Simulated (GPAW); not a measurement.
# Work function of Cr2NO2 MXene monolayer at several levels, part 2 of 2

How far do functional and basis move the work function of Cr2NO2 MXene monolayer?

GPAW 26.7.0; GPAW, PAW setups; layer in a repeated cell with vacuum, relaxation of atoms and in-plane cell (the session's first sound run).

So far, upper work function (eV): step 3 (the slab's potential, PBE, GPAW) 6.39; step 4 (GPAW, PAW setups) 6.68; step 5 (RPBE) 6.28; step 6 (revPBE) 6.28.

### 7. Self-consistent run: xc = "vdW-DF2"

Level of this step: GPAW, PAW setups; slab in vacuum (GPAW).

The same geometry under vdW-DF2, to see how far the functional moves the levels against the vacuum (the van der Waals functionals take revPBE setups).

run.py

```python
import json
import numpy as np
from ase import Atoms
from gpaw import GPAW, PW

slab = Atoms(
    ['O', 'Cr', 'N', 'Cr', 'O'],
    positions=[
        [-0.00000, 1.67933, 8.00000],
        [1.45434, 0.83967, 8.90347],
        [0.00000, -0.00000, 10.18689],
        [-0.00000, 1.67933, 11.47031],
        [1.45434, 0.83967, 12.37379]],
    cell=[[2.90868, -0.0, 0.0], [-1.45434, 2.519, 0.0], [0.0, 0.0, 20.3738]],
    pbc=[True, True, False],
    magmoms=[0.0, 2.0, 0.0, 2.0, 0.0])

slab.calc = GPAW(mode=PW(500), xc='vdW-DF2', kpts={'size': (12, 12, 1), 'gamma': True},
                 occupations={'name': 'fermi-dirac', 'width': 0.05}, nbands='160%',
                 convergence={'density': 1e-05}, maxiter=200,
                 poissonsolver={'dipolelayer': 'xy'},
                 symmetry={'tolerance': 1e-3}, txt='slab.txt')
result = {}
energy = slab.get_potential_energy()
fermi = slab.calc.get_fermi_level()
v = slab.calc.get_electrostatic_potential().mean((0, 1)) - fermi
n = slab.calc.get_pseudo_density().mean((0, 1))
L = slab.cell[2, 2]
z = np.arange(len(v)) * L / len(v)
low, high = slab.positions[:, 2].min(), slab.positions[:, 2].max()
below, above = np.interp([low - 5.8, high + 5.8], z, v)
slopes = [np.interp(x, z, np.gradient(v, z)) for x in (low - 5.8, high + 5.8)]
eps = np.array([[slab.calc.get_eigenvalues(k, s) for k in range(len(slab.calc.get_ibz_k_points()))]
                for s in range(slab.calc.get_number_of_spins())]) - fermi
top, bottom = eps[eps < 0].max(), eps[eps > 0].min()
dipole = slab.get_dipole_moment()[2]
print(f'energy {energy:.4f} eV, Fermi level {fermi:.4f} eV, dipole {dipole:.5f} e A')
print(f'potential 5.8 A off the faces, from the Fermi level: lower {below:.4f} eV, upper {above:.4f} eV')
print(f'slope of the potential there: lower {slopes[0]:.5f}, upper {slopes[1]:.5f} eV/A')
print(f'nearest levels on the mesh: {top:.4f} and {bottom:.4f} eV')
print('magnetic moment', round(slab.get_magnetic_moment(), 3))
result.update(energy=energy, fermi=fermi, dipole=dipole, below=below, above=above, slopes=slopes, edges=[top, bottom],
              z=z.tolist(), v=v.tolist(), n=n.tolist(), positions=slab.positions.tolist(),
              forces=slab.get_forces(apply_constraint=False).tolist(), moments=slab.get_magnetic_moments().tolist())
json.dump(result, open('result.json', 'w'))
```

Command:

```bash
$ OMP_NUM_THREADS=1 OPENBLAS_NUM_THREADS=1 python run.py
```

The program printed:

```text
energy -162.4671 eV, Fermi level -2.1868 eV, dipole -0.00007 e A
potential 5.8 A off the faces, from the Fermi level: lower 6.9480 eV, upper 6.9531 eV
slope of the potential there: lower -0.00098, upper 0.00098 eV/A
nearest levels on the mesh: -0.0402 and 0.0202 eV
magnetic moment 5.0
```

Elapsed: 100 s, on 1 thread of Arm Neoverse V1, shared host; peak memory 0.4 GiB.

This step gave:

```yaml
dipole_along_the_normal: -7.27e-5 e·Å
levels_nearest_the_fermi_level_on_the_mesh: -0.04024, 0.02023 eV from the Fermi level
upper_work_function: 6.953 eV
lower_work_function: 6.948 eV
site_moments: 3.56e-4, 2.368, -0.007192, 2.368, 3.56e-4 μB
sum_of_the_site_moments: 4.730 μB
```

The electrostatic potential energy of an electron (without an applied field's), less the Fermi level, planar mean oscillates, so the rows of the table below give means over windows of 1.41 Å about each position, cut where the curve ends. Its maxima inside the range that stand out by 2 % of the span (Å: eV): 8.3: -11.4, 9.7: -5.25, 10.7: -5.25, 12.1: -11.4. Its minima: 8.1: -12.9, 8.9: -18.2, 10.2: -13.3, 11.5: -18.2, 12.3: -12.9.

Electrostatic potential energy of an electron (without an applied field's), less the Fermi level, planar mean against z; means over each step:

| z (Å) | electrostatic potential energy of an electron (without an applied field's), less the Fermi level, planar mean (eV) |
| --- | --- |
| 0.70 | 6.95 |
| 2.11 | 6.95 |
| 3.52 | 6.95 |
| 4.93 | 6.94 |
| 6.34 | 6.75 |
| 7.75 | -4.33 |
| 9.16 | -12.1 |
| 10.57 | -9.51 |
| 11.98 | -13.0 |
| 13.39 | 5.06 |
| 14.80 | 6.93 |
| 16.21 | 6.95 |
| 17.62 | 6.95 |
| 19.03 | 6.95 |

The upper face's work function is 6.953 eV, against 6.390 eV in the first plane-wave PBE run at this geometry.

### 8. Self-consistent run: xc = "LDA"

The same geometry under LDA, to see how far the functional moves the levels against the vacuum.

Changes to run.py since step 7:

```diff
@@ -17,3 +17,3 @@
 
-slab.calc = GPAW(mode=PW(500), xc='vdW-DF2', kpts={'size': (12, 12, 1), 'gamma': True},
+slab.calc = GPAW(mode=PW(500), xc='LDA', kpts={'size': (12, 12, 1), 'gamma': True},
                  occupations={'name': 'fermi-dirac', 'width': 0.05}, nbands='160%',
```

The program printed:

```text
energy -46.4363 eV, Fermi level -1.9519 eV, dipole -0.00006 e A
potential 5.8 A off the faces, from the Fermi level: lower 6.5945 eV, upper 6.5995 eV
slope of the potential there: lower -0.00098, upper 0.00098 eV/A
nearest levels on the mesh: -0.0175 and 0.0274 eV
magnetic moment 5.0
```

Elapsed: 1.8 min, on 1 thread; peak memory 0.25 GiB.

This step gave:

| Quantity | Value |
| --- | --- |
| dipole along the normal | -6.46e-5 e·Å |
| levels nearest the Fermi level on the mesh | -0.01751, 0.02743 eV from the Fermi level |
| upper work function | 6.600 eV |
| lower work function | 6.594 eV |
| site moments | -0.006903, 2.343, -0.01203, 2.343, -0.006903 μB |
| sum of the site moments | 4.660 μB |

The upper face's work function is 6.600 eV, against 6.390 eV in the first plane-wave PBE run at this geometry.

### 9. Real-space grid: mode = "fd"

A real-space grid is a second complete basis, so it checks the plane-wave result.

Changes to run.py since step 8:

```diff
@@ -3,3 +3,3 @@
 from ase import Atoms
-from gpaw import GPAW, PW
+from gpaw import GPAW
 
@@ -17,3 +17,3 @@
 
-slab.calc = GPAW(mode=PW(500), xc='LDA', kpts={'size': (12, 12, 1), 'gamma': True},
+slab.calc = GPAW(mode='fd', h=0.18, xc='PBE', kpts={'size': (12, 12, 1), 'gamma': True},
                  occupations={'name': 'fermi-dirac', 'width': 0.05}, nbands='160%',
```

The program printed:

```text
energy -44.5800 eV, Fermi level -6.4069 eV, dipole -0.00030 e A
potential 5.8 A off the faces, from the Fermi level: lower 6.4044 eV, upper 6.4094 eV
slope of the potential there: lower -0.00000, upper 0.00000 eV/A
nearest levels on the mesh: -0.0413 and 0.0008 eV
magnetic moment 5.0
```

It took 5 min on 1 thread; peak memory 0.49 GiB.

Numbers from this step:

* dipole along the normal: -2.98e-4 e·Å
* levels nearest the Fermi level on the mesh: -0.04127, 8.42e-4 eV from the Fermi level
* upper work function: 6.409 eV
* lower work function: 6.404 eV
* site moments: -0.02254, 2.396, -0.02240, 2.396, -0.02254 μB
* sum of the site moments: 4.724 μB

The electrostatic potential energy of an electron (without an applied field's), less the Fermi level, planar mean oscillates, so the rows of the table below give means over windows of 1.36 Å about each position, cut where the curve ends. Its maxima inside the range that stand out by 2 % of the span (Å: eV): 8.4: -11.5, 9.7: -5.25, 10.6: -5.25, 12.0: -11.5. Its minima: 8.1: -13.2, 8.9: -18.3, 10.2: -13.3, 11.5: -18.3, 12.3: -13.2.

Table of electrostatic potential energy of an electron (without an applied field's), less the Fermi level, planar mean by z; means over each step:

| z (Å) | electrostatic potential energy of an electron (without an applied field's), less the Fermi level, planar mean (eV) |
| --- | --- |
| 0.68 | 6.40 |
| 2.04 | 6.40 |
| 3.40 | 6.40 |
| 4.76 | 6.40 |
| 6.12 | 6.34 |
| 7.48 | -1.08 |
| 8.84 | -13.6 |
| 10.20 | -7.97 |
| 11.56 | -13.8 |
| 12.92 | -0.705 |
| 14.28 | 6.35 |
| 15.64 | 6.41 |
| 17.00 | 6.41 |
| 18.36 | 6.41 |
| 19.72 | 6.41 |

The upper face's work function is 6.409 eV, against 6.390 eV in the first plane-wave PBE run at this geometry.

### 10. Atomic orbitals: mode = "lcao"

Atom-centred orbitals end a few angstrom from the surface, which tests how much the density's tail matters.

Changes to run.py since step 9:

```diff
@@ -17,4 +17,4 @@
 
-slab.calc = GPAW(mode='fd', h=0.18, xc='PBE', kpts={'size': (12, 12, 1), 'gamma': True},
-                 occupations={'name': 'fermi-dirac', 'width': 0.05}, nbands='160%',
+slab.calc = GPAW(mode='lcao', basis='dzp', h=0.18, xc='PBE', kpts={'size': (12, 12, 1), 'gamma': True},
+                 occupations={'name': 'fermi-dirac', 'width': 0.05}, nbands='120%',
                  convergence={'density': 1e-05}, maxiter=200,
```

The program printed:

```text
energy -39.9754 eV, Fermi level -6.4008 eV, dipole -0.00030 e A
potential 5.8 A off the faces, from the Fermi level: lower 6.3982 eV, upper 6.4033 eV
slope of the potential there: lower 0.00000, upper 0.00000 eV/A
nearest levels on the mesh: -0.0049 and 0.0007 eV
magnetic moment 5.0
```

It took 2.1 min on 1 thread; peak memory 0.21 GiB.

Numbers from this step:

- dipole along the normal: -2.97e-4 e·Å
- levels nearest the Fermi level on the mesh: -0.004912, 7.33e-4 eV from the Fermi level
- upper work function: 6.403 eV
- lower work function: 6.398 eV
- site moments: -0.02685, 2.360, -0.02503, 2.360, -0.02685 μB
- sum of the site moments: 4.642 μB

The electrostatic potential energy of an electron (without an applied field's), less the Fermi level, planar mean oscillates, so the rows of the table below give means over windows of 1.27 Å about each position, cut where the curve ends. Its maxima inside the range that stand out by 2 % of the span (Å: eV): 8.4: -11.5, 9.6: -5.30, 10.7: -5.30, 12.0: -11.5. Its minima: 8.1: -13.2, 8.9: -18.3, 10.2: -13.4, 11.5: -18.3, 12.3: -13.2.

Table of electrostatic potential energy of an electron (without an applied field's), less the Fermi level, planar mean by z; means over each step:

| z (Å) | electrostatic potential energy of an electron (without an applied field's), less the Fermi level, planar mean (eV) |
| --- | --- |
| 0.64 | 6.40 |
| 1.91 | 6.40 |
| 3.17 | 6.40 |
| 4.45 | 6.40 |
| 5.71 | 6.39 |
| 6.98 | 4.93 |
| 8.26 | -11.9 |
| 9.53 | -10.5 |
| 10.79 | -10.3 |
| 12.06 | -12.6 |
| 13.33 | 4.58 |
| 14.61 | 6.40 |
| 15.88 | 6.40 |
| 17.15 | 6.40 |
| 18.42 | 6.40 |
| 19.69 | 6.40 |

The upper face's work function is 6.403 eV, against 6.390 eV in the first plane-wave PBE run at this geometry.

### 11. All levels side by side

Times are for 1 thread of Arm Neoverse V1, shared host. The series side by side:

| no. | run | upper work function (eV) | lower work function (eV) | time | memory (GiB) |
| --- | --- | --- | --- | --- | --- |
| 1 | pw | 6.390 | 6.385 | 91 s | 0.26 |
| 2 | optPBE vdW | 6.676 | 6.671 | 93 s | 0.39 |
| 3 | RPBE | 6.277 | 6.272 | 85 s | 0.26 |
| 4 | revPBE | 6.276 | 6.271 | 85 s | 0.26 |
| 5 | vdW DF2 | 6.953 | 6.948 | 100 s | 0.4 |
| 6 | LDA | 6.600 | 6.594 | 1.8 min | 0.25 |
| 7 | fd | 6.409 | 6.404 | 5 min | 0.49 |
| 8 | lcao | 6.403 | 6.398 | 2.1 min | 0.21 |

### 12. Side by side

Results and costs are gathered.

This step: comparison of work functions, dipole and cost (GPAW 26.7.0).

Ladder, by row:

| step | code | work function, upper (eV) | work function, lower (eV) | dipole (e Å) | wall time (s) | peak memory (GiB) | threads |
| --- | --- | --- | --- | --- | --- | --- | --- |
| pw | GPAW | 6.39 | 6.385 | -7.02e-5 | 90.82 | 0.26 | 1 |
| optPBE-vdW | GPAW | 6.676 | 6.671 | -7.13e-5 | 93.19 | 0.39 | 1 |
| RPBE | GPAW | 6.277 | 6.272 | -7.10e-5 | 84.55 | 0.26 | 1 |
| revPBE | GPAW | 6.276 | 6.271 | -7.07e-5 | 84.98 | 0.26 | 1 |
| vdW-DF2 | GPAW | 6.953 | 6.948 | -7.27e-5 | 99.5 | 0.4 | 1 |
| LDA | GPAW | 6.6 | 6.594 | -6.46e-5 | 109.6 | 0.25 | 1 |
| fd | GPAW | 6.409 | 6.404 | -2.98e-4 | 300.2 | 0.49 | 1 |
| lcao | GPAW | 6.403 | 6.398 | -2.97e-4 | 125.4 | 0.21 | 1 |

### 13. A changed run

One more run, with changed settings.

This step: GPAW, PAW setups; slab in vacuum (GPAW 26.7.0).

Changes to run.py since step 10:

```diff
@@ -17,5 +17,5 @@
 
-slab.calc = GPAW(mode='lcao', basis='dzp', h=0.18, xc='PBE', kpts={'size': (12, 12, 1), 'gamma': True},
-                 occupations={'name': 'fermi-dirac', 'width': 0.05}, nbands='120%',
-                 convergence={'density': 1e-05}, maxiter=200,
+slab.calc = GPAW(mode='fd', h=0.4, xc='PBE', kpts={'size': (12, 12, 1), 'gamma': True},
+                 occupations={'name': 'fermi-dirac', 'width': 0.05}, nbands='160%',
+                 convergence={'density': 1e-05}, maxiter=50,
                  poissonsolver={'dipolelayer': 'xy'},
```

The program printed:

```text
gpaw.KohnShamConvergenceError
```

Wall time 2.5 min (1 thread); peak memory 0.19 GiB.

No converged result was reached; the numbers in the log don't describe the system.

The fault put into the input: a grid far too coarse, under a cap of 50 iterations, which ended the run (mode = "fd" and h = 0.4).

### 14. Outcome

| Item | Value |
| --- | --- |
| work function, upper and lower face | 6.390 and 6.385 eV |
| dipole along the normal | -7.0e-5 e Å, near the numerical noise |

With plane waves and PBE the work function is 6.39 eV on the upper face and 6.39 eV on the lower. Over the sound runs of the table the upper face's work function spans 6.276 (revPBE) to 6.953 eV (vdW-DF2). The starting lattice was a guess from atomic radii; the relaxation moved it by 5 %. One magnetic start was tried; another order may lie lower. The layer's cell and atoms come from the relaxation; spin-orbit coupling and temperature are left out.

[Logs are printed without paths, hosts, clocks, repeated set-up lines and the standing remarks that a program may print on its own settings, such as how far it seeks lower states.]

[Hosts, paths, dates, database ids (printed as entryN), source tags and the programs' standing remarks are cut or masked in the printed files.]
